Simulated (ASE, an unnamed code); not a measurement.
# A ladder of settings on H-capped BAs nanowire along [111] (272 atoms), part 2 of 2

Aim: see how far forces, energy and gap of H-capped BAs nanowire along [111] (272 atoms) move when the settings change, and what each change costs. A setting counts as converged where the r.m.s. difference of forces stays under 1 % of the r.m.s. force.

unnamed code; Kohn-Sham DFT, PBE, PAW (set soft_2), plane waves.

The cell: 76 B, 76 As and 120 H. Beside vacuum, support functions can miss their usual error bounds without a warning. Only the Γ point is sampled, in a cell whose periodic width is 33 Å.

So far. Step 11 (Accuracy high): Forces differ from the reference by 0 meV/Å r.m.s., 1.0e-4 % of their size. The change had no effect here: energy, forces and cycles are those of the reference. Step 13 (Changed: basis.ecutrho_ratio = 8 and …): Forces differ from the reference by 0.006 meV/Å r.m.s., 0.0012 % of their size, well within a tolerance of 1 %.

## (15) What the reference run shows

With the settings judged, the reference run is read for its physics.

Length of the force by element:

| element | coordination | atoms | mean length of the force (eV/Å) | spread | least | most |
| --- | --- | --- | --- | --- | --- | --- |
| As | all | 76 | 1.03 | 0.437 | 0.136 | 2.52 |
| B | all | 76 | 0.917 | 0.405 | 0.191 | 2.35 |
| H | all | 120 | 0.586 | 0.388 | 0.0706 | 2.02 |

Löwdin charges by element (they lack the spilled electrons, 0.027 e an atom on average):

| element | coordination | atoms | mean charge (e) | spread | least | most |
| --- | --- | --- | --- | --- | --- | --- |
| As | all | 76 | 0.618 | 0.0134 | 0.584 | 0.652 |
| B | all | 76 | -0.597 | 0.015 | -0.637 | -0.568 |
| H | all | 120 | 0.0465 | 0.0246 | -0.0092 | 0.101 |

By region:

| region | atoms | mean length of the force (eV/Å) |
| --- | --- | --- |
| wire | 152 | 0.973 |
| hydrogen | 120 | 0.586 |

States in the cell by windows of 1 eV, zero at the Fermi level; some projections on atomic orbitals stand beside the total:

| from (eV) | to (eV) | total | As p | B p | H s | B s | As s |
| --- | --- | --- | --- | --- | --- | --- | --- |
| -18 | -16 | 0.0 | 0.0 | 0.0 | 0.0 | 0.0 | 0.0 |
| -16 | -15 | 7.5 | 0.4 | 0.5 | 0.4 | 2.1 | 4.0 |
| -15 | -14 | 24.6 | 1.6 | 2.7 | 2.2 | 4.8 | 13.0 |
| -14 | -13 | 54.0 | 2.9 | 8.3 | 5.0 | 7.1 | 30.2 |
| -13 | -12 | 62.7 | 2.4 | 13.0 | 4.6 | 5.0 | 37.4 |
| -12 | -11 | 3.2 | 0.1 | 0.7 | 0.2 | 0.2 | 2.0 |
| -11 | -10 | 0.0 | 0.0 | 0.0 | 0.0 | 0.0 | 0.0 |
| -10 | -9 | 2.8 | 1.1 | 0.2 | 0.5 | 0.9 | 0.0 |
| -9 | -8 | 99.4 | 39.1 | 7.4 | 16.6 | 31.4 | 3.4 |
| -8 | -7 | 45.1 | 16.2 | 5.7 | 12.5 | 6.8 | 3.1 |
| -7 | -6 | 58.6 | 24.7 | 13.1 | 15.8 | 2.7 | 1.3 |
| -6 | -5 | 83.5 | 33.2 | 27.4 | 17.2 | 2.6 | 2.0 |
| -5 | -4 | 108.3 | 39.8 | 44.4 | 18.5 | 2.4 | 2.1 |
| -4 | -3 | 90.1 | 35.9 | 40.7 | 11.3 | 1.1 | 0.7 |
| -3 | -2 | 78.0 | 31.8 | 35.9 | 8.4 | 0.7 | 0.5 |
| -2 | -1 | 10.3 | 4.3 | 4.6 | 1.0 | 0.1 | 0.1 |
| -1 | 1 | 0.0 | 0.0 | 0.0 | 0.0 | 0.0 | 0.0 |
| 1 | 2 | 42.7 | 8.6 | 8.3 | 10.3 | 4.0 | 5.5 |
| 2 | 3 | 111.8 | 21.2 | 25.5 | 19.6 | 9.5 | 12.8 |
| 3 | 4 | 161.7 | 32.4 | 28.2 | 12.7 | 12.4 | 8.2 |

The stored curve holds about 728 of the 1488 electrons; the rest, give or take the few that broadening carries across the Fermi level, lie in deeper levels below its range.

Not all projections were asked for or kept, so they needn't add up to the total.

The levels nearest the highest filled one (over half full), pooled over k-points and spins:

| level less the highest filled one (eV) | occupation |
| --- | --- |
| -0.615 | 2 |
| -0.588 | 2 |
| -0.562 | 2 |
| -0.447 | 2 |
| -0.441 | 2 |
| 0 | 2 |
| 2.89 | 0 |
| 2.90 | 0 |
| 2.92 | 0 |
| 2.93 | 0 |
| 2.95 | 0 |
| 2.96 | 0 |

Mean Löwdin charges: As +0.62, B -0.60, H +0.05 e (they miss 0.48 % of the electrons, so they add up to more than the cell's charge).

## (16) Distances and neighbours

These statistics describe the geometry on which the runs were made.

Normalised to the volume that the atoms fill. Pair distribution functions g(r), in bins of 0.2 Å:

| r (Å) | total | H-H | H-As | H-B | As-As | As-B | B-B |
| --- | --- | --- | --- | --- | --- | --- | --- |
| 1.10 | 1.47 | 0.00 | 0.00 | 5.95 | 0.00 | 0.00 | 0.00 |
| 1.30 | 0.67 | 0.00 | 0.00 | 2.69 | 0.00 | 0.00 | 0.00 |
| 1.50 | 1.27 | 0.00 | 5.17 | 0.00 | 0.00 | 0.00 | 0.00 |
| 1.70 | 0.02 | 0.00 | 0.08 | 0.00 | 0.00 | 0.00 | 0.00 |
| 1.90 | 0.18 | 0.81 | 0.00 | 0.00 | 0.00 | 0.16 | 0.00 |
| 2.10 | 2.82 | 0.00 | 0.00 | 0.00 | 0.00 | 18.10 | 0.00 |
| 2.30 | 0.00 | 0.00 | 0.00 | 0.00 | 0.00 | 0.00 | 0.00 |
| 2.50 | 0.12 | 0.62 | 0.00 | 0.00 | 0.00 | 0.00 | 0.00 |
| 2.70 | 1.55 | 2.52 | 4.31 | 0.00 | 0.00 | 0.00 | 0.00 |
| 2.90 | 0.86 | 0.00 | 0.00 | 3.49 | 0.00 | 0.00 | 0.00 |
| 3.10 | 0.07 | 0.15 | 0.00 | 0.15 | 0.00 | 0.00 | 0.00 |
| 3.30 | 3.01 | 4.81 | 0.00 | 0.28 | 13.00 | 0.00 | 12.76 |
| 3.50 | 1.73 | 0.66 | 1.20 | 3.23 | 3.17 | 0.00 | 3.38 |
| 3.70 | 0.98 | 0.45 | 2.84 | 0.77 | 0.00 | 0.00 | 0.00 |
| 3.90 | 1.61 | 0.40 | 0.00 | 0.00 | 0.00 | 9.86 | 0.00 |
| 4.10 | 0.20 | 0.00 | 0.29 | 0.08 | 0.00 | 0.69 | 0.00 |
| 4.30 | 0.51 | 0.00 | 1.17 | 0.89 | 0.00 | 0.00 | 0.00 |
| 4.50 | 0.56 | 0.31 | 0.00 | 2.02 | 0.00 | 0.00 | 0.00 |
| 4.70 | 0.85 | 0.76 | 1.43 | 0.00 | 2.37 | 0.00 | 2.17 |
| 4.90 | 0.23 | 0.33 | 0.18 | 0.00 | 0.66 | 0.00 | 0.85 |
| 5.10 | 0.58 | 0.24 | 1.06 | 0.00 | 0.00 | 1.76 | 0.00 |
| 5.30 | 0.97 | 0.32 | 0.34 | 1.31 | 0.00 | 3.20 | 0.00 |
| 5.50 | 0.75 | 0.83 | 1.13 | 1.27 | 0.00 | 0.00 | 0.00 |
| 5.70 | 0.44 | 0.45 | 0.50 | 0.81 | 0.27 | 0.00 | 0.19 |
| 5.90 | 1.75 | 1.27 | 0.84 | 1.15 | 6.49 | 0.00 | 6.54 |
| 6.10 | 0.59 | 0.00 | 1.41 | 0.10 | 0.00 | 1.41 | 0.00 |
| 6.30 | 0.59 | 0.47 | 0.00 | 0.67 | 0.00 | 2.12 | 0.00 |
| 6.50 | 0.37 | 0.57 | 0.00 | 1.04 | 0.00 | 0.00 | 0.00 |

Bonds by pair of elements; cutoffs follow the first minimum of g(r), held within bounds set by covalent radii, and pairs that aren't listed don't count as bonded:

| pair A-B | cutoff (Å) | bonds | mean length (Å) | spread (Å) | shortest (Å) | B about A | A about B |
| --- | --- | --- | --- | --- | --- | --- | --- |
| H-As | 1.88 | 60 | 1.52 | 0.033 | 1.45 | 0.5 | 0.789 |
| H-B | 1.44 | 60 | 1.19 | 0.027 | 1.13 | 0.5 | 0.789 |
| As-B | 2.48 | 244 | 2.07 | 0.029 | 2.00 | 3.21 | 3.21 |

How many atoms have how many bonded neighbours:

| element | mean | 1 | 4 |
| --- | --- | --- | --- |
| As | 4 | 0 | 76 |
| B | 4 | 0 | 76 |
| H | 1 | 120 | 0 |

Bond angles (no mean is given where the spread exceeds 20°):

| angle | count | mean (°) | spread (°) |
| --- | --- | --- | --- |
| As-B-As | 288 | 109 | 1 |
| B-As-B | 288 | 110 | 1.1 |
| B-As-H | 156 | 110 | 1.4 |
| As-B-H | 156 | 110 | 1.6 |
| H-As-H | 12 | 109 | 1.9 |

With the cutoffs above, all As atoms have 4, all B atoms have 4 and all H atoms have 1 bonded neighbour. The As-B-As angle averages 109° with a spread of 1.0°.

Local excerpt of 11 atoms (numbers count through the whole input) about H252, whose charge lies farthest from its element's mean; x, y, z are measured from there.

| atom | x | y | z | distance (Å) | bonds | Löwdin charge (e) | Fx | Fy | Fz (eV/Å) |
| --- | --- | --- | --- | --- | --- | --- | --- | --- | --- |
| H252 | 0.00 | 0.00 | 0.00 | 0.00 | 1 | -0.01 | -0.93 | 0.53 | -0.28 |
| As136 | -1.31 | 0.76 | -0.54 | 1.61 | 4 | 0.61 | 0.82 | 0.48 | 0.23 |
| B135 | -1.23 | 0.78 | -2.60 | 2.98 | 4 | -0.63 | 0.01 | 0.02 | 0.27 |
| B57 | -2.97 | -0.18 | 0.19 | 2.98 | 4 | -0.62 | 0.79 | -0.93 | 0.07 |
| B137 | -1.27 | 2.74 | 0.20 | 3.03 | 4 | -0.60 | 1.09 | -0.43 | -0.72 |
| H201 | -2.94 | -1.32 | -0.23 | 3.23 | 1 | 0.07 | -0.10 | -0.01 | 0.17 |
| H250 | -1.25 | -0.34 | -2.98 | 3.24 | 1 | 0.05 | -0.12 | -0.57 | -0.22 |
| H251 | -0.27 | 1.36 | -2.97 | 3.28 | 1 | 0.05 | 0.46 | 0.31 | -0.03 |
| H253 | -0.26 | 3.29 | -0.26 | 3.31 | 1 | 0.06 | -0.42 | -0.17 | 0.33 |
| H202 | -1.69 | -0.96 | 2.75 | 3.37 | 1 | 0.03 | -0.34 | 0.37 | -0.10 |
| H254 | 0.00 | 2.00 | 2.76 | 3.40 | 1 | 0.02 | -0.64 | 0.35 | -0.23 |

The column of bonds counts only the pairs H-As within 1.88 Å, H-B within 1.44 Å, As-B within 2.48 Å; other neighbours, such as metal atoms beside each other in a compound, aren't counted, and periodic images can show an atom twice.

## (17) Results

```yaml
free_energy_per_atom: -1407.4171 eV/atom
r_m_s_force_component: 0.5316 eV/Å
spacing_of_highest_filled_and_lowest_empty_level: 2.886 eV
wall_time_of_the_11_dft_runs: 3.1 min
```

Tightening the reference moves its forces by 1.0e-4 % with the preset high at the same cutoff, within the tolerance. No finished run tests a higher cutoff or a denser k-mesh on its own, so convergence there is open. Of the other numerical variants, basis.ecutrho_ratio = 8 and scf.initial_density.chi_scale = 0.0 (0.0012 %), support functions medium (0.34 %) and support functions high (0.36 %) stay within 1 % of the reference; cutoff 250 eV (14 %) and cutoff 200 eV (22 %) lie over 1 %. Accuracy high had no effect here: forces stay within 0.002 meV/Å and the energy within 0.002 meV/atom. Among the changes of functional, dispersion, potentials or spin set against this reference that can be judged, functional r2SCAN (500 eV) moves the forces most, by 91 meV/Å r.m.s. (17 %). Left aside here: spin polarised (0.005 meV/Å). Differences between support functions and plane waves include what basis error the plane-wave run still has. The gap changes by +1.49 eV with PBE0.

The highest filled and lowest empty levels differ by 2.89 eV (at Γ alone); a semilocal functional tends to put such gaps too low. With the cutoffs above, all As atoms have 4, all B atoms have 4 and all H atoms have 1 bonded neighbour.

Caveats: In the spin-polarised runs the search for a state of lower energy was switched off. The geometry was built by rule and isn't relaxed at this level: its force components are 0.53 eV/Å r.m.s.

Wall times in the study that this comes from, which may hold more runs than are used here (unnamed code, B19As19H30, 272 atoms, k-mesh 1×1×1), all on 1 × NVIDIA GB200 with 32 threads of Arm Neoverse V2, shared host:

| run | level | cutoff | runs | wall time |
| --- | --- | --- | --- | --- |
| SCF and DOS | PBE | 420 eV | 3 | 6.6 to 8.2 s each |
| SCF and DOS (altered settings) | PBE | 250 eV | 1 | 4.4 s |
| SCF and DOS | PBE, spin-polarised | 420 eV | 1 | 8.5 s |
| SCF and DOS (altered settings) | PBE | 200 eV | 1 | 3.8 s |
| SCF and DOS | PBE, high-accuracy support functions | 420 eV | 1 | 12 s |
| SCF and DOS | PBE0 | 420 eV | 1 | 1.7 min |
| SCF and DOS | r2SCAN | 500 eV | 1 | 12 s |
| SCF and DOS | PBE | 800 eV | 1 | 15 s |
| SCF and DOS | PBE, medium-accuracy support functions | 420 eV | 1 | 7.8 s |
| SCF (ended with an error) | PBE, medium-accuracy support functions | – | 1 | 1.2 s |

[Logs are printed without paths, hosts, clocks, repeated set-up lines and the standing remarks that a program may print on its own settings, such as how far it seeks lower states.]

[Hosts, paths, dates, database ids (printed as entryN), source tags and the programs' standing remarks are cut or masked in the printed files.]
